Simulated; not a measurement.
# Cr(110) / 4.5 Å / 3 layers V(110) / 5.5 Å / Cr(110): current against voltage

How does Cr(110) / 4.5 Å / 3 layers V(110) / 5.5 Å / Cr(110) conduct as the bias rises, and where does the voltage fall?

Main program and level: unnamed code; plane-wave DFT, PBE, PAW files; density and current solved under bias between two reservoirs (Landauer), atoms on ideal sites; PAW set soft_1.

### 1. The starting structure

The cell holds 27 atoms: 24 Cr and 3 V. Cell: a = 2.498 Å, b = 2.498 Å, c = 73.574 Å, α = 90.0°, β = 90.0°, γ = 109.5°. It derives from Cr and V. Regions: left lead, 12 atoms (12 Cr); right lead, 12 atoms (12 Cr); film, 3 atoms (3 V). Vacuum lies along c.

### 2. With a voltage probe of 100 meV

The density is solved on a 8×8 mesh with one point along the slab's normal, since vacuum closes the cell; the transmission takes a finer 16×16 mesh, because tunnelling weighs small parts of the zone. The current is taken at 300 K, and the energy step of 0.036 eV resolves that Fermi function; the density is filled with the wider smearing of 0.1 eV, which the coarser mesh needs. The outer part of each lead acts as a reservoir. The middle film gets a voltage probe: a level width of 0.1 eV and a Fermi level of its own, at which no net current enters it.

The input, input.yaml:

```yaml
crystal:
  lattice:
    - [1.44195, -2.0392252463, 0.0]
    - [1.44195, 2.0392252463, 0.0]
    - [0.0, 0.0, 73.5744790611]
  atoms:
    - { symbol: Cr, position: [0.0, 0.0, 0.0951416862] }
    - { symbol: Cr, position: [0.5, 0.5, 0.1228581617] }
    - { symbol: Cr, position: [0.0, 0.0, 0.1505746372] }
    - { symbol: Cr, position: [0.5, 0.5, 0.1782911127] }
    - { symbol: Cr, position: [0.0, 0.0, 0.2060075882] }
    - { symbol: Cr, position: [0.5, 0.5, 0.2337240637] }
    - { symbol: Cr, position: [0.0, 0.0, 0.2614405392] }
    - { symbol: Cr, position: [0.5, 0.5, 0.2891570147] }
    - { symbol: Cr, position: [0.0, 0.0, 0.3168734902] }
    - { symbol: Cr, position: [0.5, 0.5, 0.3445899657] }
    - { symbol: Cr, position: [0.0, 0.0, 0.3723064412] }
    - { symbol: Cr, position: [0.5, 0.5, 0.4000229167] }
    - { symbol: V, position: [0.0, 0.0, 0.4611854293] }
    - { symbol: V, position: [0.5, 0.5, 0.4932041653] }
    - { symbol: V, position: [0.0, 0.0, 0.5252229013] }
    - { symbol: Cr, position: [0.5, 0.5, 0.5999770833] }
    - { symbol: Cr, position: [0.0, 0.0, 0.6276935588] }
    - { symbol: Cr, position: [0.5, 0.5, 0.6554100343] }
    - { symbol: Cr, position: [0.0, 0.0, 0.6831265098] }
    - { symbol: Cr, position: [0.5, 0.5, 0.7108429853] }
    - { symbol: Cr, position: [0.0, 0.0, 0.7385594608] }
    - { symbol: Cr, position: [0.5, 0.5, 0.7662759363] }
    - { symbol: Cr, position: [0.0, 0.0, 0.7939924118] }
    - { symbol: Cr, position: [0.5, 0.5, 0.8217088873] }
    - { symbol: Cr, position: [0.0, 0.0, 0.8494253628] }
    - { symbol: Cr, position: [0.5, 0.5, 0.8771418383] }
    - { symbol: Cr, position: [0.0, 0.0, 0.9048583138] }
kpoints:
  mp_grid: { grid: [8, 8, 1] }
hamiltonian:
  xc: pbe
  pseudopotentials: { kind: paw, paw: { folder: soft_1 } }
scf:
  occupations: { method: fermi_dirac, width: 0.1 }
  max_iter: 80
output:
  current_voltage:
    leads: [[5, 7], [20, 22]]
    bias: [0.5]
    kmesh: [16, 16]
    de: 0.036
    electrode_ends: [11, 15]
    voltage_probe: { sites: [12, 14], broadening: 0.1 }
  write_potential: true
  write_density: true
  volumetric_format: npy
```

Run with:

```bash
$ dft run input.yaml --threads 4 --pin off --max-ram 15360MiB --backend cpu --events-out ev --progress --plain --runs-dir out
```

Numbers of over 12 decimals in the logs are rounded to 6 here.

Output:

```text
Engine: dft, aarch64-unknown-linux-gnu
Pseudopotentials: kind: paw
Pseudopotential: Cr, paw, valence charge 14, recommended cutoff 420 eV (normal), soft_1/Cr.paw
Pseudopotential: V, paw, valence charge 13, recommended cutoff 420 eV (normal), soft_1/V.paw
Functional definition: PBE
  parameter kappa = 0.804
  parameter beta = 0.066725
  exchange = pbe_x(kappa = kappa, mu = beta*pi^2/3)
  correlation = pbe_c(beta = beta)
Crystal: 27 atoms, lattice volume = 432.686 Å³
Basis set: ecut = 420 eV, 8395 PW (Γ)
Bands: 225, of which v1, the nominal top of the filled ones, is band 188 counted from 1 (187 counted from 0)
Symmetry: 4 space group operations
Space group: Cmm2 (ITA 35), of the structure as read, at distance tolerance 7.6e-5 Å
k-points: 21 of 64
Non-local potential: Cr, projectors of the file, l = 0: 3, l = 1: 2, l = 2: 3, l = 3: 1
Non-local potential: V, projectors of the file, l = 0: 3, l = 1: 2, l = 2: 3, l = 3: 1
PAW form: soft (Blöchl's): semilocal exchange-correlation on the pseudo side does not see the compensation charge
PAW one-centre angular grid: Cr, 590 points (default); XC on 64 Gauss nodes
PAW one-centre angular grid: V, 590 points (default); XC on 64 Gauss nodes
Initial wavefunctions: pseudopotential atomic-orbital guess
Functional: x = pbe(κ = 0.804, μ = 0.219515), c = pbe(β = 0.066725)
SCF iter   1: F=—  HF=-89853.281909 eV  |F-HF|=—  |Δ(HF+E_count)|=         —  Δρ=2.81e-1  dr2=8.87e3  ethr=3.10e-3  ⟨swp⟩=8.6  Hψ=20881  notcnv=0
preconditioner: auto → LDOS  [metal: Δε(μ)=0.004 eV  Ē_g=4.115 eV  σ=0.100 eV  W_gap=0.01  n_scr=62 (ndim 8)  ℏωp=22.5 eV  f_vac=0.195  D(μ)=25.22/eV (n_scr^D=298)  β→1.0]
SCF iter   2: F=—  HF=-89940.874864 eV  |F-HF|=—  |Δ(HF+E_count)|=    8.76e1  Δρ=4.29e-1  dr2=1.47e3  ethr=3.10e-3  ⟨swp⟩=5.0  Hψ=49820  notcnv=0  defer=94
automatic band count: the SCF goes on with 262 bands, as 225 were too few: the levels above may hold too much charge
SCF iter   3: F=—  HF=-89818.976191 eV  |F-HF|=—  |Δ(HF+E_count)|=    1.22e2  Δρ=1.61e-1  dr2=1.69e2  ethr=3.10e-3  ⟨swp⟩=3.0  Hψ=14511  notcnv=0  defer=128
SCF iter   4: F=—  HF=-89800.633104 eV  |F-HF|=—  |Δ(HF+E_count)|=    1.83e1  Δρ=1.19e-1  dr2=7.47e2  ethr=3.10e-3  ⟨swp⟩=3.8  Hψ=14725  notcnv=0  defer=101  recentre
SCF iter   5: F=—  HF=-89796.502158 eV  |F-HF|=—  |Δ(HF+E_count)|=    4.13e0  Δρ=2.16e-2  dr2=3.31e1  ethr=3.10e-3  ⟨swp⟩=2.8  Hψ=10480  notcnv=0  defer=120
SCF iter   6: F=—  HF=-89796.317430 eV  |F-HF|=—  |Δ(HF+E_count)|=   1.85e-1  Δρ=8.06e-3  dr2=1.69e0  ethr=3.10e-3  ⟨swp⟩=2.5  Hψ=7511  notcnv=0  defer=123
SCF iter   7: F=—  HF=-89796.290010 eV  |F-HF|=—  |Δ(HF+E_count)|=   2.74e-2  Δρ=2.63e-3  dr2=1.26e0  ethr=4.51e-4  ⟨swp⟩=2.5  Hψ=8845  notcnv=0  defer=107
SCF iter   8: F=—  HF=-89796.287008 eV  |F-HF|=—  |Δ(HF+E_count)|=   3.00e-3  Δρ=1.15e-3  dr2=2.42e-1  ethr=3.35e-4  ⟨swp⟩=1.9  Hψ=5819  notcnv=0  defer=107
SCF iter   9: F=—  HF=-89796.286392 eV  |F-HF|=—  |Δ(HF+E_count)|=   6.16e-4  Δρ=4.36e-4  dr2=1.27e-2  ethr=6.46e-5  ⟨swp⟩=1.8  Hψ=5792  notcnv=0  defer=106
SCF iter  10: F=—  HF=-89796.286058 eV  |F-HF|=—  |Δ(HF+E_count)|=   3.34e-4  Δρ=1.12e-4  dr2=1.46e-4  ethr=3.38e-6  ⟨swp⟩=2.0  Hψ=6988  notcnv=0  defer=106
SCF iter  11: F=—  HF=-89796.286122 eV  |F-HF|=—  |Δ(HF+E_count)|=   6.43e-5  Δρ=5.81e-5  dr2=1.68e-4  ethr=3.91e-8  ⟨swp⟩=2.1  Hψ=7531  notcnv=0  defer=106
SCF iter  12: F=—  HF=-89796.286134 eV  |F-HF|=—  |Δ(HF+E_count)|=   1.21e-5  Δρ=2.26e-5  dr2=7.55e-6  ethr=3.91e-8  ⟨swp⟩=1.5  Hψ=5554  notcnv=0  defer=106
SCF iter  13: F=—  HF=-89796.285929 eV  |F-HF|=—  |Δ(HF+E_count)|=   2.05e-4  Δρ=8.80e-6  dr2=1.27e-6  ethr=2.01e-9  ⟨swp⟩=2.0  Hψ=7864  notcnv=0  defer=106
SCF iter  14: F=—  HF=-89796.285929 eV  |F-HF|=—  |Δ(HF+E_count)|=   6.43e-8  Δρ=5.72e-6  dr2=1.14e-6  ethr=3.38e-10  ⟨swp⟩=2.4  Hψ=8119  notcnv=0  defer=106
SCF iter  15: F=—  HF=-89796.285929 eV  |F-HF|=—  |Δ(HF+E_count)|=   1.26e-8  Δρ=1.62e-6  dr2=1.06e-7  ethr=3.04e-10  ⟨swp⟩=1.9  Hψ=5846  notcnv=0  defer=106
SCF iter  16: F=-89796.285929 eV  HF=-89796.285929 eV  |F-HF|=8.77e-9  |Δ(HF+E_count)|=   1.20e-8  Δρ=6.08e-7  dr2=1.06e-8  ethr=2.67e-11  ⟨swp⟩=10.3  Hψ=17246  notcnv=0
SCF 1 converged in 16 iterations: F = -89796.285929 eV  dr2 = 1.06e-8
  greatest PAW one-centre occupation: 1.000 electrons in one spin orbital (limit 2), on the Cr atom at site 8 (counted from 0), in its partial waves of l = 0
bias +0 V, iteration  1: dr2 3.39e-2 eV, mean Fermi level 12.8606 eV
bias +0 V, iteration  2: dr2 7.26e-3 eV, mean Fermi level 12.8673 eV
bias +0 V, iteration  3: dr2 5.84e-4 eV, mean Fermi level 12.8635 eV
bias +0 V, iteration  4: dr2 7.43e-5 eV, mean Fermi level 12.8638 eV
bias +0 V, iteration  5: dr2 8.47e-6 eV, mean Fermi level 12.8639 eV
bias +0 V, iteration  6: dr2 7.70e-7 eV, mean Fermi level 12.8640 eV
bias +0 V, iteration  7: dr2 1.10e-7 eV, mean Fermi level 12.8641 eV
bias +0 V, iteration  8: dr2 1.05e-8 eV, mean Fermi level 12.8641 eV
transmission: 335 of 3285 steps passed
transmission: 658 of 3285 steps passed
[...]
transmission: 3285 of 3285 steps passed
bias +0.5 V, iteration  1: dr2 8.87e2 eV, mean Fermi level 12.8376 eV
bias +0.5 V, iteration  2: dr2 1.57e2 eV, mean Fermi level 12.8673 eV
bias +0.5 V, iteration  3: dr2 7.92e0 eV, mean Fermi level 12.8430 eV
bias +0.5 V, iteration  4: dr2 2.04e-1 eV, mean Fermi level 12.8629 eV
bias +0.5 V, iteration  5: dr2 1.01e-2 eV, mean Fermi level 12.8620 eV
bias +0.5 V, iteration  6: dr2 1.85e-3 eV, mean Fermi level 12.8619 eV
bias +0.5 V, iteration  7: dr2 3.36e-4 eV, mean Fermi level 12.8618 eV
bias +0.5 V, iteration  8: dr2 3.28e-5 eV, mean Fermi level 12.8615 eV
bias +0.5 V, iteration  9: dr2 8.10e-6 eV, mean Fermi level 12.8616 eV
bias +0.5 V, iteration 10: dr2 1.40e-6 eV, mean Fermi level 12.8616 eV
bias +0.5 V, iteration 11: dr2 8.19e-8 eV, mean Fermi level 12.8616 eV
transmission: 335 of 3285 steps passed
transmission: 658 of 3285 steps passed
[...]
transmission: 3285 of 3285 steps passed
bias +0.5 V, iteration  1: dr2 1.06e1 eV, mean Fermi level 12.8742 eV
bias +0.5 V, iteration  2: dr2 1.31e0 eV, mean Fermi level 12.8770 eV
bias +0.5 V, iteration  3: dr2 5.33e-2 eV, mean Fermi level 12.8749 eV
bias +0.5 V, iteration  4: dr2 3.96e-3 eV, mean Fermi level 12.8762 eV
bias +0.5 V, iteration  5: dr2 1.91e-4 eV, mean Fermi level 12.8760 eV
bias +0.5 V, iteration  6: dr2 6.98e-5 eV, mean Fermi level 12.8760 eV
bias +0.5 V, iteration  7: dr2 1.70e-5 eV, mean Fermi level 12.8760 eV
bias +0.5 V, iteration  8: dr2 2.26e-6 eV, mean Fermi level 12.8759 eV
bias +0.5 V, iteration  9: dr2 1.95e-7 eV, mean Fermi level 12.8759 eV
bias +0.5 V, iteration 10: dr2 3.70e-8 eV, mean Fermi level 12.8759 eV
transmission: 335 of 3285 steps passed
transmission: 658 of 3285 steps passed
[...]
transmission: 3285 of 3285 steps passed
bias +0.5 V, iteration  1: dr2 1.38e0 eV, mean Fermi level 12.8714 eV
bias +0.5 V, iteration  2: dr2 1.69e-1 eV, mean Fermi level 12.8702 eV
bias +0.5 V, iteration  3: dr2 2.11e-3 eV, mean Fermi level 12.8711 eV
bias +0.5 V, iteration  4: dr2 3.16e-4 eV, mean Fermi level 12.8704 eV
bias +0.5 V, iteration  5: dr2 2.74e-5 eV, mean Fermi level 12.8705 eV
bias +0.5 V, iteration  6: dr2 1.62e-5 eV, mean Fermi level 12.8705 eV
bias +0.5 V, iteration  7: dr2 3.38e-6 eV, mean Fermi level 12.8705 eV
bias +0.5 V, iteration  8: dr2 1.30e-7 eV, mean Fermi level 12.8705 eV
bias +0.5 V, iteration  9: dr2 1.10e-8 eV, mean Fermi level 12.8705 eV
transmission: 335 of 3285 steps passed
transmission: 658 of 3285 steps passed
[...]
transmission: 3285 of 3285 steps passed
WARN: The output density's exchange-correlation potential varies sharply where the density is thin. Do not read a vacuum level from v_tot or v_xc, or from such a field of the output density. On a cell that repeats whose density bears no net charge and no dipole along the vacuum's axis use v_es (v_loc + v_h of the components); under efield.dipole_correction with no amplitude use v_es + v_field, which holds any externa [...]
SCF converged after 16 iterations
Free energy (F): -89796.285929 eV
Harris-Foulkes:  -89796.285929 eV  (|F-HF|=8.77e-9)
Internal energy: -89795.478232 eV  (E = F + TS)
E sigma→0 (E₀):  -89795.882080 eV
Entropy (-TS):   -0.807696 eV (-29.915 meV/atom)
Fermi energy:    12.859044 eV
--- Per-component energies (eV) ---
  E_band       = -6220.553930
  E_kinetic    = 8126.724686
  E_local      = -511497.834414  (includes V_loc(G=0)·N_el)
  E_nonlocal   = 1254.361460
  E_hartree    = 253484.524534
  E_xc         = -3121.037885
  E_vxc        = -3969.245458  (∫ρ·V_xc dr)
  E_paw        = -32616.989303  (= ΣΔE_a)
  E_vpaw       = -7103.578326  (= ΣTr[D̂ρ^β])
  E_aug_tail   = 0.024339  (compensation charges beyond the density's cutoff)
  E_ewald      = 194574.748353
  E_smearing   = -0.807696  (= −TS)
  E_closure    = 0.000000  (closes the sum)
  Σ components = -89796.285929   (vs F -89796.285929, Δ=0.00e0)
--- Band table (eV; the first three rows and the last of 21) ---
  k-point 0: bands = [... 184 lower, 12.2612, 12.3724, 12.4205, 12.4218, 12.4576, 12.5131, 12.7152, 12.7161, ... 70 higher]
  k-point 1: bands = [... 184 lower, 12.3113, 12.3151, 12.3398, 12.4183, 12.4517, 12.4985, 12.4990, 12.5954, ... 70 higher]
  k-point 2: bands = [... 184 lower, 11.9196, 12.1983, 12.3262, 12.3739, 12.5335, 13.2406, 13.2459, 13.2461, ... 70 higher]
  k-point 20: bands = [... 184 lower, 13.4440, 13.6193, 13.6194, 13.7654, 13.7655, 13.7786, 13.8247, 13.8270, ... 70 higher]
--- Current–voltage curve ---
  leads      : [5, 7] from 7.00 to 29.43 and [20, 22] from 44.14 to 66.57 Å, reservoirs outside 21.27 and 52.30
  electrodes : end at 29.43 and 44.14 Å
  density    : 503 bands, filled at a thermal energy of 1.000e-1 eV; current at 300 K
  bias (V)   current (A)   every other point   every other energy   edges, levels   drop (V)   electrons moved   misfit (meV)   iterations
        +0      0.0000e0            0.0000e0             0.0000e0        0.0000e0     +0.000            0.00e0           53.8   8
      +0.5     2.0490e-6           1.8517e-6            2.0469e-6       2.3224e-8     +0.472           9.15e-4           60.4   30
  At 0 V the conductance is 5.3864e-6 S, 9.1591e13 S/m².
```

It took 28 min on 4 threads of Arm Neoverse V2, shared host; peak memory 7.1 GiB.

Reading the cycles: dr2 is the Hartree energy of the density residual (eV), the measure of convergence; HF is the Harris–Foulkes estimate of the energy, which meets the free energy F at convergence.

This run has no spin polarisation, although Cr and V can carry a moment.

This step gave:

```
free energy                               : -89796.2859 eV
energy at zero smearing                   : -89795.8821 eV
Fermi energy                              : 12.86 eV
conductance at 0 V                        : 9.16e13 S/m²
conductance at 0 V per cell               : 0.06952 G₀
current at 0.5 V                          : 2.05e-6 A
voltage drop at 0.5 V                     : 0.4719 V
cell area                                 : 5.881 Å²
I/V at the lowest positive bias, per cell : 0.05289 G₀
```

Cell area 5.881 Å². Table of current through one cell, I by bias:

```tsv
bias (V)	current through one cell, I (μA)
0.000	0
0.500	2.05
```

Curves for up to five of the biases; the window between the two Fermi levels is ±V/2. The transmission per spin, zone mean by energy, zero at the mean Fermi level; read off at these points:

```tsv
energy (eV)	0 V	0.5 V
-0.540	-	0.0167
-0.504	-	0.0129
-0.432	-	0.0129
-0.396	-	0.0143
-0.324	-	0.0122
-0.288	0.0153	0.0104
-0.216	0.0138	0.00831
-0.180	0.0127	0.00772
-0.144	0.0116	0.00726
-0.072	0.0120	0.00804
-0.036	0.0189	0.00776
0.000	0.0180	0.00765
0.036	0.0171	0.00732
0.072	0.0155	0.00717
0.144	0.0124	0.00580
0.180	0.0110	0.00751
0.216	0.0102	0.00923
0.288	0.0108	0.00966
0.324	-	0.0101
0.396	-	0.00730
0.432	-	0.00667
0.504	-	0.00551
0.540	-	0.00522
```

The open channels of the leads at 0 V, zone mean by energy, zero at the Fermi level:

```tsv
energy (eV)	channels left	channels right
-0.288	0.875	0.875
-0.252	0.797	0.797
-0.216	0.797	0.797
-0.180	0.781	0.781
-0.144	0.797	0.797
-0.108	0.719	0.734
-0.072	0.672	0.688
-0.036	0.812	0.812
0.000	0.844	0.844
0.036	0.891	0.891
0.072	0.883	0.883
0.108	0.891	0.891
0.144	0.883	0.883
0.180	0.977	0.977
0.216	0.961	0.961
0.252	0.977	0.977
0.288	1.09	1.09
```

Table of Hartree potential energy less that at 0 V, planar mean, 0.5 V by z:

z (Å), Hartree potential energy less that at 0 V, planar mean, 0.5 V (eV) and a bar from the least value:
```
      0.0      0.005 ###############
      2.5      0.128 ######################
      5.0      0.242 #############################
      7.5      0.257 ##############################
     10.0      0.256 ##############################
     12.5      0.254 ##############################
     15.0      0.252 ##############################
     17.5      0.248 #############################
     20.0      0.242 #############################
     22.5      0.241 #############################
     25.0      0.234 #############################
     27.5      0.229 ############################
     30.0      0.214 ###########################
     32.5      0.074 ###################
     35.0     -0.001 ###############
     37.5     -0.026 #############
     40.0     -0.080 ##########
     42.5     -0.172 ####
     45.0     -0.228 #
     47.5     -0.228 #
     50.0     -0.230 #
     52.5     -0.232 #
     55.0     -0.232 #
     57.5     -0.235 #
     60.0     -0.240 
     62.5     -0.243 
     65.0     -0.243 
     67.5     -0.247 
     70.0     -0.171 #####
     72.5     -0.049 ############
```

The biased cycles converged, and the potential of a lead differs from one period to the next by at most 60 meV, more than the few hundredths of an eV wanted.

By hand: at 0.5 V the transmission averages 0.00758 per spin between −V/2 and V/2, so I ≈ G0 T V = 7.748×10⁻⁵ S × 0.00758 × 0.5 V = 2.9e-7 A, against 2.0e-6 A from the program's sum. The listed transmission is the coherent part alone; the rest of the current passes by way of the voltage probe.

[end of part 1 of 2]

[Logs are printed without paths, hosts, clocks, repeated set-up lines and the standing remarks that a program may print on its own settings, such as how far it seeks lower states.]

[Hosts, paths, dates, database ids (printed as entryN), source tags and the programs' standing remarks are cut or masked in the printed files.]
